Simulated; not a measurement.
# λ, α²F and ρ(T) of LaPt2 (Fd-3m)

Question: is the lattice of LaPt2 (Fd-3m) stable, and if so, what are its coupling constant and resistivity?

Method: DFT PBEsol, scalar-relativistic, plane waves, PAW.

## Step 1: Set-up

Symmetry: Fd-3m, No. 227, cubic system. Conventional cell: a = 7.774 Å, b = 7.774 Å, c = 7.774 Å, α = 90.00°, β = 90.00°, γ = 90.00°. La has 12 Pt at 3.22 Å and 4 La at 3.37 Å nearest. Nearest to Pt lie 6 Pt at 2.75 Å and 6 La at 3.22 Å. Farther neighbours are not listed.

## Step 2: Relaxing cell and atoms

Lattice constant and positions set the bands and the force constants, so the cell is relaxed first.

The input, input.yaml:

```yaml
crystal:
  lattice:
    - [0.0, 3.887, 3.887]
    - [3.887, 0.0, 3.887]
    - [3.887, 3.887, 0.0]
  atoms:
    - { symbol: La, position: [0.0, 0.0, 0.0] }
    - { symbol: La, position: [0.25, 0.25, 0.25] }
    - { symbol: Pt, position: [0.625, 0.625, 0.625] }
    - { symbol: Pt, position: [0.125, 0.625, 0.625] }
    - { symbol: Pt, position: [0.625, 0.625, 0.125] }
    - { symbol: Pt, position: [0.625, 0.125, 0.625] }
kpoints:
  mp_grid: { grid: [6, 6, 6] }
hamiltonian:
  xc: pbesol
scf:
  occupations: { method: gaussian, width: 0.1 }
output:
  forces: true
  stress: true
  eigenvalues: true
relax:
  adjacent_minimum: "off"
  f_tol: 0.005
  max_steps: 80
  cell: { stress_tol: 0.05 }
```

Command:

```
$ dft run input.yaml --threads 16 --pin off --max-ram 61440MiB --backend cuda --events-out ev --progress --plain --runs-dir out
```

Numbers of over 12 decimals in the logs are rounded to 6 here.

Log:

```text
Engine: dft, aarch64-unknown-linux-gnu
Pseudopotentials: kind: paw
Pseudopotential: La, paw, valence charge 11, recommended cutoff 420 eV (normal), La.paw
Pseudopotential: Pt, paw, valence charge 18, recommended cutoff 420 eV (normal), Pt.paw
Functional definition: PBEsol
  exchange = pbesol_x
  correlation = pbesol_c
[...]
Crystal: 6 atoms, lattice volume = 117.456 Å³
Basis set: ecut = 420 eV, 2277 PW (Γ), exchange–correlation on 80×80×80 points (8 copies of the dense FFT grid, shifted against one another)
Bands: 57, of which v1, the nominal top of the filled ones, is band 47 counted from 1 (46 counted from 0)
Symmetry: 48 space group operations
Space group: Fd-3m (ITA 227), of the structure as read, at distance tolerance 4.9e-5 Å
k-points: 16 of 216
Non-local potential: La, projectors of the file, l = 0: 3, l = 1: 2, l = 2: 2, l = 3: 3
Non-local potential: Pt, projectors of the file, l = 0: 3, l = 1: 2, l = 2: 2, l = 3: 1
PAW form: soft (Blöchl's): semilocal exchange-correlation on the pseudo side does not see the compensation charge
PAW frozen core: La, regenerated for the run's functional, and the local potential with it (the file was generated under x = pbe(κ = 0.804, μ = 0.219515), c = pbe(β = 0.066725))
PAW frozen core: Pt, regenerated for the run's functional, and the local potential with it (the file was generated under x = pbe(κ = 0.804, μ = 0.219515), c = pbe(β = 0.066725))
PAW one-centre angular grid: La, 590 points (default); XC on 64 Gauss nodes
PAW one-centre angular grid: Pt, 590 points (default); XC on 64 Gauss nodes
Initial density: superposition of atomic densities (neutral atoms: chi_scale 0, normalization atom), corrected by the library's trained network
Initial wavefunctions: pseudopotential atomic-orbital guess
[...]
Functional: x = pbesol(κ = 0.804, μ = 0.123457), c = pbesol(β = 0.046)
SCF iter   1: F=—  HF=-61864.271953 eV  |F-HF|=—  |Δ(HF+E_count)|=         —  Δρ=6.73e-3  dr2=6.11e-2  ethr=1.77e-3  ⟨swp⟩=6.9  Hψ=3797  notcnv=0
preconditioner: auto → Kerker (q_TF=auto, 2.629 Å⁻¹)  [metal: Δε(μ)=0.061 eV  Ē_g=7.713 eV  σ=0.100 eV  W_gap=0.33  n_scr=26 (ndim 8)  ℏωp=26.1 eV  f_vac=0.000  D(μ)=2.77/eV (n_scr^D=14)]
SCF iter   2: F=—  HF=-61864.257993 eV  |F-HF|=—  |Δ(HF+E_count)|=   1.40e-2  Δρ=2.19e-3  dr2=4.38e-3  ethr=6.50e-5  ⟨swp⟩=2.0  Hψ=1664  notcnv=0  defer=1
[...]
SCF iter   6: F=-61864.257526 eV  HF=-61864.257526 eV  |F-HF|=4.09e-9  |Δ(HF+E_count)|=   2.26e-7  Δρ=5.09e-6  dr2=2.63e-8  ethr=1.06e-10  ⟨swp⟩=12.1  Hψ=4823  notcnv=0
SCF 1 converged in 6 iterations: F = -61864.257526 eV  dr2 = 2.63e-8
  greatest PAW one-centre occupation: 1.000 electrons in one spin orbital (limit 2), on the Pt atom at site 5 (counted from 0), in its partial waves of l = 0
relax step   1: F+E_penalty+E_count = -61864.25752576 eV  Δ(F+E_penalty+E_count) = +0.000e0 eV  max|allowed force component| = 1.301e-18 eV/Å  Δτ_max = 0.0000 Å  P = -1.737 GPa  Ω = 117.456 Å³  (6 SCF iters, dr2 threshold 1.00e-7 eV, accepted)
[...]
Crystal: 6 atoms, lattice volume = 113.811 Å³
Basis set: ecut = 420 eV, 2229 PW (Γ), exchange–correlation on 80×80×80 points (8 copies of the dense FFT grid, shifted against one another)
[...]
iter 1 solved again at ethr=2.72e-4 eV; its pass at ethr=3.10e-3 eV (dr2=2.55e-1 eV) is discarded
SCF iter   1: F=—  HF=-61864.278611 eV  |F-HF|=—  |Δ(HF+E_count)|=         —  Δρ=9.13e-3  dr2=2.59e-1  ethr=2.72e-4  ⟨swp⟩=1.4  Hψ=4893  notcnv=0
preconditioner: auto → Kerker (q_TF=auto, 2.643 Å⁻¹)  [metal: Δε(μ)=0.102 eV  Ē_g=7.773 eV  σ=0.100 eV  W_gap=0.45  n_scr=26 (ndim 8)  ℏωp=26.5 eV  f_vac=0.000  D(μ)=1.94/eV (n_scr^D=14)]
SCF iter   2: F=—  HF=-61864.242666 eV  |F-HF|=—  |Δ(HF+E_count)|=   3.59e-2  Δρ=2.50e-3  dr2=1.01e-2  ethr=2.72e-4  ⟨swp⟩=3.3  Hψ=1488  notcnv=0  defer=1
[...]
SCF iter   6: F=-61864.240100 eV  HF=-61864.240100 eV  |F-HF|=5.81e-9  |Δ(HF+E_count)|=   4.22e-7  Δρ=8.60e-6  dr2=6.79e-8  ethr=6.38e-10  ⟨swp⟩=11.1  Hψ=4786  notcnv=0
SCF 2 converged in 6 iterations: F = -61864.240100 eV  dr2 = 6.79e-8
relax step   2: F+E_penalty+E_count = -61864.24009989 eV  Δ(F+E_penalty+E_count) = +1.743e-2 eV  max|allowed force component| = 8.095e-18 eV/Å  Δτ_max = 0.0000 Å  P = +3.509 GPa  Ω = 113.811 Å³  energy of the carried Pulay correction = +8.054e-4 eV  (6 SCF iters, dr2 threshold 6.00e-7 eV, rejected (line search))
[...]
SCF 3 converged in 9 iterations: F = -61864.264835 eV  dr2 = 3.65e-12
relax step   3: F+E_penalty+E_count = -61864.26483487 eV  Δ(F+E_penalty+E_count) = -7.309e-3 eV  max|allowed force component| = 1.484e-17 eV/Å  Δτ_max = 0.0000 Å  P = -0.075 GPa  Ω = 116.223 Å³  energy of the carried Pulay correction = +2.695e-4 eV  (9 SCF iters, accepted)
[...]
relax step   4: F+E_penalty+E_count = -61864.26485923 eV  Δ(F+E_penalty+E_count) = -2.436e-5 eV  max|allowed force component| = 1.022e-17 eV/Å  Δτ_max = 0.0000 Å  P = -0.000 GPa  Ω = 116.170 Å³  energy of the carried Pulay correction = +2.813e-4 eV  (5 SCF iters, dr2 threshold 1.41e-8 eV, accepted)
[...]
SCF 5 converged in 5 iterations: F = -61864.264530 eV  dr2 = 5.31e-11
[...]
relax step   5: F+E_penalty+E_count = -61864.26453018 eV  Δ(F+E_penalty+E_count) = +3.290e-4 eV  max|allowed force component| = 9.830e-18 eV/Å  Δτ_max = 0.0000 Å  P = +0.003 GPa  Ω = 116.170 Å³  stress off target by 2.62e-3 GPa  SCF on the basis re-selected at this cell (its energy is not comparable with the rows above)  (5 SCF iters)
[...]
SCF converged after 5 iterations
Free energy (F): -61864.264530 eV
Harris-Foulkes:  -61864.264530 eV  (|F-HF|=3.64e-11)
Internal energy: -61864.250511 eV  (E = F + TS)
E sigma→0 (E₀):  -61864.257521 eV
Entropy (-TS):   -0.014019 eV (-2.337 meV/atom)
Fermi energy:    19.538507 eV
--- Per-component energies (eV) ---
  E_band       = -720.060243
  E_kinetic    = 2944.756408
  E_local      = -8681.195512  (includes V_loc(G=0)·N_el)
  E_nonlocal   = 1003.855658
  E_hartree    = 3411.114353
  E_xc         = -1324.027083
  E_vxc        = -1511.985298  (∫ρ·V_xc dr)
  E_paw        = -47924.266605  (= ΣΔE_a)
  E_vpaw       = -1297.721609  (= ΣTr[D̂ρ^β])
  E_aug_tail   = 0.000712  (compensation charges beyond the density's cutoff)
  E_ewald      = -11295.975384
  E_core_change = 1.486944  (= ΣΔE_core)
  E_smearing   = -0.014019  (= −TS)
  E_closure    = -0.000000  (closes the sum)
  Σ components = -61864.264530   (vs F -61864.264530, Δ=0.00e0)
--- Forces (eV/Å), atoms counted from 1 ---
  atom   1  La     0.00000000     0.00000000    -0.00000000
  atom   2  La     0.00000000    -0.00000000     0.00000000
  atom   3  Pt     0.00000000    -0.00000000     0.00000000
  atom   4  Pt     0.00000000     0.00000000    -0.00000000
  atom   5  Pt     0.00000000     0.00000000    -0.00000000
  atom   6  Pt     0.00000000    -0.00000000    -0.00000000
  max |Σ_I F_I| component: 1.16e-18 eV/Å
--- Stress (GPa, compression-positive) ---
        0.002618       0.000000       0.000000
        0.000000       0.002618       0.000000
        0.000000       0.000000       0.002618
  P = ⅓ Tr σ = 0.0026 GPa (0.026 kbar)
--- Band table (eV; the first three rows and the last of 16) ---
  k-point 0: bands = [... 43 lower, 17.9087, 19.5437, 19.5437, 19.5437, 19.6295, 19.6943, 19.6943, 19.6943, ... 6 higher]
  k-point 1: bands = [... 43 lower, 18.1773, 18.4330, 19.0894, 19.0894, 19.2004, 19.6941, 20.2450, 20.2450, ... 6 higher]
  k-point 2: bands = [... 43 lower, 17.7726, 17.7726, 19.3152, 19.5779, 19.5779, 19.6938, 20.4855, 20.4855, ... 6 higher]
  k-point 15: bands = [... 43 lower, 17.1963, 17.8808, 17.8808, 19.6103, 19.6103, 20.6764, 20.6764, 21.0326, ... 6 higher]
--- Relaxed structure (4 steps of the walk, 3 accepted, 1 SCFs on fresh bases) ---
  F+E_penalty+E_count = -61864.26453018 eV   max|allowed force component| = 9.830e-18 eV/Å   (the final SCF, on the basis selected at the relaxed cell)
  cell:  # Å, volume = 116.1696 Å³
    - [0, 3.872763, 3.872763]
    - [3.872763, 0, 3.872763]
    - [3.872763, 3.872763, 0]
  atoms:
    - { symbol: La, position: [0, 0, 0] }
    - { symbol: La, position: [0.25, 0.25, 0.25] }
    - { symbol: Pt, position: [0.625000, 0.625000, 0.625000] }
    - { symbol: Pt, position: [0.125000, 0.625000, 0.625000] }
    - { symbol: Pt, position: [0.625000, 0.625000, 0.125000] }
    - { symbol: Pt, position: [0.625000, 0.125000, 0.625000] }
```

Run time: 2.7 s. Hardware: 1 × NVIDIA GB200 with 16 threads of Arm Neoverse V2, shared host; peak memory 1.1 GiB.

The steps of the relaxation:

```csv
step,energy less that of the first step (eV),largest force component (eV/Å),pressure (GPa),volume (Å³)
1,0.0000,0.0000,-1.74,117.46
2,0.0174,0.0000,3.51,113.81
3,-0.0073,0.0000,-0.08,116.22
4,-0.0073,0.0000,0.00,116.17
5,-0.0070,0.0000,0.00,116.17
```

The log counts 1 steps on a newly chosen plane-wave basis, not all of them marked here; energy and pressure can jump at such steps. Relaxation step 2 was tried and not accepted.

Forces are held to the 48 operations that the run works with; a distortion that breaks them can't arise in this run.

```csv
"conventional cell, symmetrised",before,after,change
a (Å),7.774,7.746,-0.4 %
b (Å),7.774,7.746,-0.4 %
c (Å),7.774,7.746,-0.4 %
volume (Å³/atom),19.58,19.36,-1.1 %
```

Final coordinates:

```xyz
6
Lattice="0.0000 3.8728 3.8728 3.8728 0.0000 3.8728 3.8728 3.8728 0.0000" Properties=species:S:1:pos:R:3 pbc="T T T"
La    0.0000    0.0000    0.0000
La    1.9364    1.9364    1.9364
Pt    4.8410    4.8410    4.8410
Pt    4.8410    2.9046    2.9046
Pt    2.9046    2.9046    4.8410
Pt    2.9046    4.8410    2.9046
```

Numbers from this step:

| Item | Value |
| --- | --- |
| pressure | 0.002618 GPa |
| volume per atom | 19.36 Å³/atom |
| metallic on mesh | yes |
| gap on the k-mesh | 0 eV |

The largest force is now zero by symmetry and the largest stress component 0.0026 GPa, small enough for phonons.

## Step 3: Electron–phonon run: q 2×2×2, k 6×6×6, scattering 12×12×12

Phonons, couplings and the Boltzmann equation in one run.

The input, input.yaml:

```yaml
crystal:
  lattice:
    - [0.0, 3.87276251, 3.87276251]
    - [3.87276251, 0.0, 3.87276251]
    - [3.87276251, 3.87276251, 0.0]
  atoms:
    - { symbol: La, position: [0.0, 0.0, 0.0] }
    - { symbol: La, position: [0.25, 0.25, 0.25] }
    - { symbol: Pt, position: [0.625, 0.625, 0.625] }
    - { symbol: Pt, position: [0.125, 0.625, 0.625] }
    - { symbol: Pt, position: [0.625, 0.625, 0.125] }
    - { symbol: Pt, position: [0.625, 0.125, 0.625] }
kpoints:
  mp_grid: { grid: [6, 6, 6] }
hamiltonian:
  xc: pbesol
scf:
  occupations: { method: methfessel_paxton, width: 0.2 }
output:
  eigenvalues: true
phonons:
  method: dfpt
  qmesh: [2, 2, 2]
  temperatures: { t_max: 1000, t_step: 50 }
  qpath:
    path:
      - [[0.0, 0.0, 0.0], [0.5, 0.0, 0.5], [0.625, 0.25, 0.625]]
      - [[0.375, 0.375, 0.75], [0.0, 0.0, 0.0], [0.5, 0.5, 0.5], [0.5, 0.25, 0.75], [0.5, 0.0, 0.5]]
    npoints: 6
  electrical_resistivity:
    mesh: [12, 12, 12]
    temperatures: [20.0, 50.0, 80.0, 100.0, 150.0, 200.0, 273.0, 300.0, 400.0, 500.0, 600.0, 800.0]
  superconductivity: { mesh: [12, 12, 12] }
```

Log:

```text
Warning: phonons: the dynamical matrix that this run interpolates holds no multipole term above the dipole-dipole one, and a site of this crystal is no centre of inversion, so its interpolated transverse optical and acoustic branches and sound speeds can stay off near Gamma, and the density of states and the thermodynamics with them. What a run solves at a wave vector of phonons.qpoints, Gamma apart, where the deck admits one, is free of this, and under fd what a larger phonons.supercell samples
[...]
Crystal: 6 atoms, lattice volume = 116.170 Å³
Basis set: ecut = 420 eV, 2229 PW (Γ), exchange–correlation on 80×80×80 points (8 copies of the dense FFT grid, shifted against one another)
Bands: 57, of which v1, the nominal top of the filled ones, is band 47 counted from 1 (46 counted from 0)
Symmetry: 48 space group operations
k-points: 16 of 216
[...]
SCF iter   1: F=—  HF=-61864.271953 eV  |F-HF|=—  |Δ(HF+E_count)|=         —  Δρ=7.02e-3  dr2=6.68e-2  ethr=1.77e-3  ⟨swp⟩=5.9  Hψ=3700  notcnv=0
[...]
SCF iter   2: F=—  HF=-61864.259082 eV  |F-HF|=—  |Δ(HF+E_count)|=   1.29e-2  S|Δr|=    0.00e0  Δρ=2.16e-3  dr2=4.33e-3  ethr=7.11e-5  ⟨swp⟩=2.0  Hψ=1656  notcnv=0
[...]
SCF iter  10: F=-61864.258734 eV  HF=-61864.258734 eV  |F-HF|=7.28e-12  |Δ(HF+E_count)|=  7.28e-12  S|Δr|=    0.00e0  Δρ=3.19e-8  dr2=2.78e-12  ethr=1.00e-12  ⟨swp⟩=5.0  Hψ=3875  notcnv=0
SCF 1 converged in 10 iterations: F = -61864.258734 eV  dr2 = 2.78e-12
[...]
SCF iter   1: F=—  HF=-61864.258566 eV  |F-HF|=—  |Δ(HF+E_count)|=         —  Δρ=1.65e-7  dr2=1.33e-11  ethr=1.40e-7  ⟨swp⟩=5.0  Hψ=7136  notcnv=0
eigensolver tolerance schedule: the retry pair's looser diagonalisation over-reported the residual by 9872241.49 of it (diagonalisation noise at an unbounded share of the residual, at the tolerance the schedule requests for it); recorded, not acted on — ethr = c·dr2/N_el stays at c = 1.0e-1
[...]
SCF iter   2: F=—  HF=-61864.258734 eV  |F-HF|=—  |Δ(HF+E_count)|=   1.68e-4  S|Δr|=    0.00e0  Δρ=6.75e-8  dr2=1.55e-12  ethr=1.00e-12  ⟨swp⟩=4.8  Hψ=4741  notcnv=0
[...]
SCF 2 converged in 3 iterations: F = -61864.258734 eV  dr2 = 1.41e-12
[...]
SCF 3 converged in 10 iterations: F = -61864.258734 eV  dr2 = 2.83e-12
[...]
SCF converged after 10 iterations
[...]
mean free path at 50 K (of a tensor a third of its trace): 114 nm by what each carries, 102 by the Fermi surface alone
  Hall coefficient in a weak field at 50 K (a third of the trace): 1.437e-9 m³/C (as a tensor it moves by 2.9 % between the two finest meshes); by each state's relaxation time: 1.437e-9 m³/C; by a constant relaxation time: 1.276e-9 m³/C
[...]
the resistivity times a path that all electrons share, by the Fermi surface of the deck's mesh alone (a third of the trace): 2.661e-15 Ω·m²
  not converged in the mesh (λ; λ_tr; the resistivity at 20 K by 90.69 %; the resistivity at 50 K by 67.36 %; the resistivity at 80 K by 44.66 %; the resistivity at 100 K by 36.67 %; the resistivity at 150 K by 29.06 %; the resistivity at 200 K by 24.61 %; the resistivity at 273 K by 22.20 %; the resistivity at 300 K by 21.53 %; the resistivity at 400 K by 20.98 %; the resistivity at 500 K by 19.75 %; the resistivity [...]
  vibrations of 8 cells: unjudged by the run; compare a larger repeat
  the changes of the potential over all sites missed a rigid shift's by 0.00 % (the site terms' by 0.01 %)
  at the force constants' own smearing the fine mesh and the k-points of their solves give squared frequencies that differ by 12.1 % of the larger at the most, at (0, 0, 0)
--- Superconductivity: potentials and phonons of a 2×2×2 supercell ---
           mesh         λ    ħω_log (meV)  μ* declared at (meV)
       12×12×12    0.1972          10.219               11.700
          6×6×6    0.1495          10.380               11.791
          3×3×3    0.5822          12.037               13.057
  λ by the species' shares of the modes' patterns: La 0.0766, Pt 0.1206
  with the Fermi level up to 25.8 meV (the hardest mode) off, states and modes as they are: density of states 0.8116 to 1.0281 /eV of one spin and cell, λ 0.1760 to 0.2182
  transition temperature on the deck's mesh (K), isotropic and anisotropic, restricted to the Fermi surface (FSR) and over the full bandwidth (FBW), and the last with the density of states resolved in a narrower window:
        μ*   McMillan   Allen–Dynes      iso. FSR      iso. FBW    aniso. FSR    aniso. FBW  narrow window
      0.08      0.001         0.001    none_found    none_found    none_found    none_found     none_found
      0.10      0.000         0.000    none_found    none_found    none_found    none_found     none_found
      0.12      0.000         0.000    none_found    none_found    none_found    none_found     none_found
      0.13      0.000         0.000    none_found    none_found    none_found    none_found     none_found
      0.14      0.000         0.000    none_found    none_found    none_found    none_found     none_found
      0.16      0.000         0.000    none_found    none_found    none_found    none_found     none_found
      0.20          -             -    none_found    none_found    none_found    none_found     none_found
  none_found: no transition down to 0.1 K
  isotope coefficients −∂ln Tc/∂ln M under μ* = 0.13, the force constants as they are, of the isotropic transitions restricted to the Fermi surface and over the full bandwidth: La - and -, Pt - and -
  not converged in the mesh (λ): between neighbouring meshes, the two finest first, λ moves by 24.16 % and 289.33 % and the anisotropic transition temperature over the full bandwidth at μ* = 0.13 by nothing (neither mesh has one) and (not known); converged means that the two finest part by at most 2.00 % and 5.00 %
  vibrations of 8 cells: unjudged by the run; compare a larger repeat
[...]
```

Elapsed: 46 s, on 1 × NVIDIA GB200 with 16 threads; peak memory 4.3 GiB; 7.2 min of CPU time.

Reading the cycles: dr2 is the Hartree energy of the density residual (eV), the measure of convergence; HF is the Harris–Foulkes estimate of the energy, which meets the free energy F at convergence.

This step gave:

| Property | Result |
| --- | --- |
| zero-point energy | 0.1182 eV/cell |
| share of imaginary modes in the plain interpolation between solved wavevectors | 0 |
| highest frequency, solved or plainly interpolated | 207.8 cm⁻¹ |
| Debye temperature (second moment) | 212 K |
| resistivity at 300 K | 28.15 μΩ cm |
| coupling constant λ | 0.1972 |
| density of states at the Fermi level | 0.9219 states/eV a spin and cell |
| log mean phonon energy ħω_log | 10.22 meV |
| transport coupling constant λ_tr | 0.2043, 0.2043, 0.2043 (xx, yy, zz) |
| Drude plasma energy | 2.95, 2.95, 2.95 eV (xx, yy, zz) |
| resistivity times mean free path | 26.61, 26.61, 26.61 × 10⁻¹⁶ Ω m² (xx, yy, zz) |
| second-moment phonon energy ħω₂ | 11.7 meV |

The Eliashberg function α²F has structure finer than the step of the table below, so its rows give means over 0.5 meV, whole bins alone (the curve runs from 0.101 to 25.7 meV). Peaks (meV: height): α²F 7.76: 0.279, 9.17: 0.091, 11.58: 0.137, 17.02: 0.118, 18.43: 0.0576; α²F tr 7.76: 0.289, 9.17: 0.0955, 11.58: 0.137, 17.02: 0.145, 18.43: 0.0649.

Table of Eliashberg function α²F by phonon energy; means over each step:

```csv
phonon energy (meV),α²F,α²F tr
1.0,1.4e-5,0
1.5,1.5e-4,7.2e-5
2.0,4.4e-4,2.4e-4
2.5,6.9e-4,5.9e-4
3.0,0.00114,0.00128
3.5,0.00191,0.00227
4.0,0.00303,0.00349
4.5,0.00459,0.00482
5.0,0.00704,0.00702
5.5,0.0117,0.0120
6.0,0.0249,0.0274
6.5,0.0518,0.0612
7.0,0.0478,0.0522
7.5,0.140,0.147
8.0,0.218,0.230
8.5,0.0876,0.0961
9.0,0.0675,0.0716
9.5,0.0816,0.0837
10.0,0.0450,0.0443
10.5,0.0496,0.0511
11.0,0.0957,0.105
11.5,0.118,0.120
12.0,0.0940,0.0871
12.5,0.0901,0.0880
13.0,0.0848,0.0775
13.5,0.0631,0.0548
14.0,0.0510,0.0479
14.5,0.0430,0.0423
15.0,0.0622,0.0608
15.5,0.0627,0.0574
16.0,0.0662,0.0657
16.5,0.0779,0.0827
17.0,0.0860,0.105
17.5,0.0163,0.0187
18.0,0.0323,0.0354
18.5,0.0553,0.0605
19.0,0.0456,0.0468
19.5,0.0194,0.0216
20.0,0.00495,0.00435
20.5,0.0205,0.0199
21.0,0.0252,0.0270
21.5,0.0217,0.0241
22.0,0.0189,0.0194
22.5,0.0100,0.00771
23.0,0.00878,0.00682
23.5,0.0118,0.0113
24.0,0.0129,0.0128
24.5,0.00885,0.00820
25.0,0.00358,0.00407
```

Resistivity, by row:

```csv
T (K),ρ_xx (μΩ cm),ρ_yy,ρ_zz,"ρ by Ziman's lowest order, mean","ρ by relaxation times, mean",within 2 % of the coarser mesh
20,0.1671,0.1671,0.1671,0.2761,0.1668,no
50,2.618,2.618,2.618,2.898,2.528,no
80,5.895,5.895,5.895,6.11,5.691,no
100,8.035,8.035,8.035,8.227,7.759,no
150,13.17,13.17,13.17,13.4,12.72,no
200,18.16,18.16,18.16,18.52,17.55,no
273,25.43,25.43,25.43,26.13,24.59,no
300,28.15,28.15,28.15,29,27.22,no
400,38.31,38.31,38.31,40.05,37.08,no
500,48.67,48.67,48.67,51.81,47.15,no
600,59.21,59.21,59.21,64.3,57.42,no
800,80.88,80.88,80.88,91.32,78.6,no
```

By its own test the run is not converged in the mesh. λ = 0.197 and 28.1 μΩ cm at 300 K. The run's own test puts 22 % between its two finest meshes on the component of the resistivity at 300 K that moves most, so it is not converged. By the run's own test λ moves by 24 % between its two finest scattering meshes.

[end of part 1 of 2]

[Logs are printed without paths, hosts, clocks, repeated set-up lines and the standing remarks that a program may print on its own settings, such as how far it seeks lower states.]

[Hosts, paths, dates, database ids (printed as entryN), source tags and the programs' standing remarks are cut or masked in the printed files.]
